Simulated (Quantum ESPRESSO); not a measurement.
# MgS (Niningerite): modes at Γ and the response to a field

Aim: the zone-centre modes of MgS (Niningerite).

Main program and level: Quantum ESPRESSO 7.5; DFT LDA, scalar-relativistic, plane waves, GBRV ultrasoft pseudopotentials.

### 1. Starting point

It takes space group Fm-3m (No. 225, cubic). Conventional cell: a = 5.203 Å, b = 5.203 Å, c = 5.203 Å, α = 90.00°, β = 90.00°, γ = 90.00°. Nearest to Mg lie 6 S at 2.60 Å. Nearest to S lie 6 Mg at 2.60 Å. Farther neighbours and most contacts between anions are not listed.

### 2. A first look

A cheap run with smearing and empty bands tells whether the crystal has a gap, which decides between fixed occupations and smearing later on.

Contents of probe.in:

```
 &control
    calculation='scf',
    prefix='x',
    outdir='./tmp',
    pseudo_dir='./pseudo',
    tprnfor=.true.,
    tstress=.true.,
    verbosity='high',
 /
 &system
    ibrav=0,
    nat=2,
    ntyp=2,
    ecutwfc=55.0,
    ecutrho=440.0,
    occupations='smearing',
    smearing='gaussian',
    degauss=0.01,
 /
 &electrons
    conv_thr=1.0d-07,
    mixing_beta=0.7,
    electron_maxstep=100,
 /
ATOMIC_SPECIES
 Mg     24.3050  Mg.upf
 S      32.0600  S.upf
CELL_PARAMETERS angstrom
    -2.601650000    0.000000000    2.601650000
     0.000000000    2.601650000    2.601650000
    -2.601650000    2.601650000    0.000000000
ATOMIC_POSITIONS crystal
 Mg     0.000000000   0.000000000   0.000000000
 S      0.500000000   0.500000000   0.500000000
K_POINTS automatic
 6 6 6 0 0 0
```

Command:

```
> OMP_NUM_THREADS=1 mpirun -n 4 pw.x -nk 4 -in probe.in > probe.out
```

What it wrote:

```text
[banners, grids, parts of the stress and lines that vanish by symmetry left out]
Program PWSCF v.7.5
     Message from routine setup:
     using ibrav=0 with symmetry is DISCOURAGED, use correct ibrav instead
[...]
kinetic-energy cutoff     =      55.0000  Ry
     charge density cutoff     =     440.0000  Ry
     scf convergence threshold =      1.0E-07
[...]
Exchange-correlation=  SLA  PZ   NOGX NOGC
                           (   1   1   0   0   0   0   0)
[...]
48 Sym. Ops., with inversion, found
[...]
(     0          1          0      )
                  (     0          0          1      )
[...]
(  0.0000000  1.0000000  0.0000000 )
                  ( -0.0000000 -0.0000000  1.0000000 )
[...]
(     1          0         -1      )
                  (     0          0         -1      )
[...]
( -0.0000000 -1.0000000 -0.0000000 )
[...]
(     0          1         -1      )
                  (     0          1          0      )
[...]
( -1.0000000  0.0000000  0.0000000 )
                  (  0.0000000  1.0000000 -0.0000000 )
[...]
number of k points=    16  Gaussian smearing, width (Ry)=  0.0100
[...]
End of self-consistent calculation
[...]
the Fermi energy is     7.8791 ev
!    total energy              =    -149.37495416 Ry
[...]
convergence has been achieved in   6 iterations
[...]
atom    1 type  1   force =     0.00000000    0.00000000    0.00000000
     atom    2 type  2   force =     0.00000000    0.00000000    0.00000000
[...]
Total force =     0.000000     Total SCF correction =     0.000000
[...]
total   stress  (Ry/bohr**3)                   (kbar)     P=      -32.36
[...]
XML data file, charge density, pseudopotentials, collected wavefunctions

   JOB DONE.
```

Run time: 2.8 s. Hardware: 4 MPI ranks of Arm Neoverse V2, shared host.

This step gave:

- volume per atom: 17.61 Å³
- pressure: -3.236 GPa
- gap on the k-mesh: 2.557 eV

A gap of 2.6 eV opens on this mesh, so the crystal is taken as an insulator; the start stands at -3.2 GPa.

### 3. Relaxing the cell and atoms

The relaxation runs at a cutoff a fifth above that of the response, since stress converges more slowly with the basis than frequencies do. Forces and stress are brought to rest with tight thresholds.

Contents of relax.in:

```
 &control
    calculation='vc-relax',
    prefix='x',
    outdir='./tmp',
    pseudo_dir='./pseudo',
    tprnfor=.true.,
    tstress=.true.,
    forc_conv_thr=2.0d-05,
    etot_conv_thr=1.0d-07,
    nstep=40,
 /
 &system
    ibrav=0,
    nat=2,
    ntyp=2,
    ecutwfc=66,
    ecutrho=528.0,
    occupations='fixed',
    nbnd=10,
 /
 &electrons
    conv_thr=1.0d-11,
    mixing_beta=0.7,
    electron_maxstep=100,
 /
 &ions
 /
 &cell
    press_conv_thr=0.2,
 /
ATOMIC_SPECIES
 Mg     24.3050  Mg.upf
 S      32.0600  S.upf
CELL_PARAMETERS angstrom
    -2.601650000    0.000000000    2.601650000
     0.000000000    2.601650000    2.601650000
    -2.601650000    2.601650000    0.000000000
ATOMIC_POSITIONS crystal
 Mg     0.000000000   0.000000000   0.000000000
 S      0.500000000   0.500000000   0.500000000
K_POINTS automatic
 8 8 8 0 0 0
```

Command:

```
> OMP_NUM_THREADS=1 mpirun -n 4 pw.x -nk 4 -in relax.in > relax.out
```

What it wrote:

```text
[banners, grids, parts of the stress and lines that vanish by symmetry left out]
[banner, memory and clock lines left out]
Program PWSCF v.7.5

[...]
kinetic-energy cutoff     =      66.0000  Ry
     charge density cutoff     =     528.0000  Ry
     scf convergence threshold =      1.0E-11
[...]
energy convergence thresh.=      1.0E-07
     force convergence thresh. =      2.0E-05
     press convergence thresh. =      2.0E-01
     Exchange-correlation=  SLA  PZ   NOGX NOGC
                           (   1   1   0   0   0   0   0)
[...]
48 Sym. Ops., with inversion, found
[...]
number of k points=    29
[...]
End of self-consistent calculation
[...]
highest occupied, lowest unoccupied level (ev):     6.0331    8.5934
!    total energy              =    -149.37522641 Ry
[...]
convergence has been achieved in  12 iterations
[...]
atom    1 type  1   force =     0.00000000   -0.00000000    0.00000000
     atom    2 type  2   force =    -0.00000000    0.00000000   -0.00000000
     Total force =     0.000000     Total SCF correction =     0.000000
[...]
total   stress  (Ry/bohr**3)                   (kbar)     P=      -33.24
[...]
number of bfgs steps    =   0
[...]
CELL_PARAMETERS (angstrom)
[...]
ATOMIC_POSITIONS (crystal)
Mg               0.0000000000        0.0000000000       -0.0000000000
S                0.5000000000        0.5000000000        0.5000000000
[...]
New effective cutoffs (rho, wfc):  533.56   66.75
[...]
End of self-consistent calculation
[...]
highest occupied, lowest unoccupied level (ev):     6.2288    8.8243
!    total energy              =    -149.37596744 Ry
[...]
convergence has been achieved in   6 iterations
[...]
atom    1 type  1   force =     0.00000000    0.00000000   -0.00000000
     atom    2 type  2   force =    -0.00000000   -0.00000000    0.00000000
     Total force =     0.000000     Total SCF correction =     0.000000
[...]
total   stress  (Ry/bohr**3)                   (kbar)     P=      -21.02
[...]
number of bfgs steps    =   1
[...]
CELL_PARAMETERS (angstrom)
[...]
ATOMIC_POSITIONS (crystal)
Mg              -0.0000000000        0.0000000000        0.0000000000
S                0.5000000000        0.5000000000        0.5000000000
[...]
New effective cutoffs (rho, wfc):  542.78   67.90
[...]
End of self-consistent calculation
[...]
highest occupied, lowest unoccupied level (ev):     6.5313    9.1795
!    total energy              =    -149.37641119 Ry
[...]
convergence has been achieved in   8 iterations
[...]
atom    1 type  1   force =     0.00000000    0.00000000    0.00000000
     atom    2 type  2   force =     0.00000000    0.00000000    0.00000000
     Total force =     0.000000     Total SCF correction =     0.000000
[...]
total   stress  (Ry/bohr**3)                   (kbar)     P=       -0.82
[...]
number of bfgs steps    =   2
[...]
CELL_PARAMETERS (angstrom)
[...]
ATOMIC_POSITIONS (crystal)
[...]
New effective cutoffs (rho, wfc):  543.15   67.95
[...]
End of self-consistent calculation
[...]
highest occupied, lowest unoccupied level (ev):     6.5436    9.1940
!    total energy              =    -149.37641182 Ry
[...]
convergence has been achieved in   5 iterations
[...]
atom    1 type  1   force =    -0.00000000    0.00000000    0.00000000
     atom    2 type  2   force =     0.00000000    0.00000000    0.00000000
     Total force =     0.000000     Total SCF correction =     0.000000
[...]
total   stress  (Ry/bohr**3)                   (kbar)     P=        0.03
[...]
number of bfgs steps    =   3
[...]
small trust_radius: resetting bfgs history
[...]
CELL_PARAMETERS (angstrom)
[...]
ATOMIC_POSITIONS (crystal)
[...]
New effective cutoffs (rho, wfc):  543.14   67.95
[...]
End of self-consistent calculation
[...]
highest occupied, lowest unoccupied level (ev):     6.5434    9.1937
!    total energy              =    -149.37641182 Ry
[...]
convergence has been achieved in   3 iterations
[...]
atom    1 type  1   force =    -0.00000000   -0.00000000    0.00000000
     atom    2 type  2   force =     0.00000000    0.00000000    0.00000000
     Total force =     0.000000     Total SCF correction =     0.000000
[...]
total   stress  (Ry/bohr**3)                   (kbar)     P=        0.02
[...]
bfgs converged in   5 scf cycles and   4 bfgs steps
[...]
End of BFGS Geometry Optimization
     Final enthalpy           =    -149.3764118204 Ry
     File ./tmp/x.bfgs deleted, as requested
[...]
CELL_PARAMETERS (angstrom)
[...]
ATOMIC_POSITIONS (crystal)
Mg              -0.0000000000        0.0000000000        0.0000000000
S                0.5000000000        0.5000000000        0.5000000000
[...]
Final scf calculation at the relaxed structure.
[...]
kinetic-energy cutoff     =      66.0000  Ry
     charge density cutoff     =     528.0000  Ry
     scf convergence threshold =      1.0E-13
[...]
press convergence thresh. =      2.0E-01
     Exchange-correlation=  SLA  PZ   NOGX NOGC
                           (   1   1   0   0   0   0   0)
[...]
48 Sym. Ops., with inversion, found
[...]
number of k points=    29
[...]
c_bands:  1 eigenvalues not converged
     c_bands:  1 eigenvalues not converged
     c_bands:  1 eigenvalues not converged
     c_bands:  1 eigenvalues not converged
     c_bands:  1 eigenvalues not converged
     c_bands:  1 eigenvalues not converged
[...]
End of self-consistent calculation
[...]
highest occupied, lowest unoccupied level (ev):     6.5434    9.1937
!    total energy              =    -149.37638534 Ry
[...]
convergence has been achieved in  12 iterations
[...]
atom    1 type  1   force =    -0.00000000    0.00000000    0.00000000
     atom    2 type  2   force =     0.00000000   -0.00000000   -0.00000000
     Total force =     0.000000     Total SCF correction =     0.000000
[...]
total   stress  (Ry/bohr**3)                   (kbar)     P=        0.10
[...]
XML data file, charge density, pseudopotentials, collected wavefunctions
```

Run time: 25 s. Hardware: 4 MPI ranks.

Step by step:

```tsv
step	energy less that of the first step (eV)	largest force (eV/Å)	pressure (GPa)	volume (Å³)
1	0.0000	0.0000	-3.32	35.22
2	-0.0101	0.0000	-2.10	34.63
3	-0.0161	0.0000	-0.08	33.75
4	-0.0161	0.0000	0.00	33.71
5	-0.0161	0.0000	0.00	33.71
6	-0.0158	0.0000	0.01	33.71
```

```tsv
conventional cell, symmetrised	before	after	change
a (Å)	5.203	5.128	-1.4 %
b (Å)	5.203	5.128	-1.4 %
c (Å)	5.203	5.128	-1.4 %
volume (Å³/atom)	17.61	16.86	-4.3 %
```

Final coordinates:

```xyz
2
Lattice="-2.5640 0.0000 2.5640 0.0000 2.5640 2.5640 -2.5640 2.5640 0.0000" Properties=species:S:1:pos:R:3 pbc="T T T"
Mg    0.0000    0.0000    0.0000
S    -2.5640    2.5640    2.5640
```

The last row of the table of steps is pw.x's closing run on a basis chosen anew for the final cell, so its energy can jump.

Numbers from this step:

| Item | Value |
| --- | --- |
| volume per atom | 16.86 Å³ |
| pressure | 0.01 GPa |
| gap on the k-mesh | 2.650 eV |

The volume changes by -4.3 % from the cell with which this run began.

### 4. Ground state

The response is built on this ground state, so it is converged far tighter than an energy would need. With a gap, occupations are fixed, which also allows the response to an electric field.

Contents of scf.in:

```
 &control
    calculation='scf',
    prefix='x',
    outdir='./tmp',
    pseudo_dir='./pseudo',
    tprnfor=.true.,
    tstress=.true.,
 /
 &system
    ibrav=0,
    nat=2,
    ntyp=2,
    ecutwfc=55.0,
    ecutrho=440.0,
    occupations='fixed',
    nbnd=10,
 /
 &electrons
    conv_thr=1.0d-12,
    mixing_beta=0.7,
    electron_maxstep=100,
 /
ATOMIC_SPECIES
 Mg     24.3050  Mg.upf
 S      32.0600  S.upf
CELL_PARAMETERS angstrom
    -2.564041398    0.000000000    2.564041398
     0.000000000    2.564041398    2.564041398
    -2.564041398    2.564041398    0.000000000
ATOMIC_POSITIONS crystal
 Mg     0.000000000   0.000000000   0.000000000
 S      0.500000000   0.500000000   0.500000000
K_POINTS automatic
 8 8 8 0 0 0
```

Command:

```
> OMP_NUM_THREADS=1 mpirun -n 4 pw.x -nk 4 -in scf.in > scf.out
```

What it wrote:

```text
[banners, grids, parts of the stress and lines that vanish by symmetry left out]
[banner, memory and clock lines left out]
Program PWSCF v.7.5

[...]
kinetic-energy cutoff     =      55.0000  Ry
     charge density cutoff     =     440.0000  Ry
     scf convergence threshold =      1.0E-12
[...]
Exchange-correlation=  SLA  PZ   NOGX NOGC
                           (   1   1   0   0   0   0   0)
[...]
48 Sym. Ops., with inversion, found
[...]
number of k points=    29
[...]
End of self-consistent calculation
[...]
highest occupied, lowest unoccupied level (ev):     6.5434    9.1937
!    total energy              =    -149.37633853 Ry
[...]
convergence has been achieved in  13 iterations
[...]
atom    1 type  1   force =    -0.00000000   -0.00000000    0.00000000
     atom    2 type  2   force =    -0.00000000   -0.00000000   -0.00000000
     Total force =     0.000000     Total SCF correction =     0.000000
[...]
total   stress  (Ry/bohr**3)                   (kbar)     P=        0.36
[...]
XML data file, charge density, pseudopotentials, collected wavefunctions
```

Wall time 5.4 s (4 MPI ranks); 21 s of CPU time.

This step gave:

* pressure: 0.036 GPa

The cell stands at 0.036 GPa, close enough for phonons.

(Part 1 of 4 ends here.)

[Host names and launcher messages were left out of these logs when they were recorded.]

[Logs are printed without paths, hosts, clocks, repeated set-up lines and the standing remarks that a program may print on its own settings, such as how far it seeks lower states.]

[Hosts, paths, dates, database ids (printed as entryN), source tags and the programs' standing remarks are cut or masked in the printed files.]
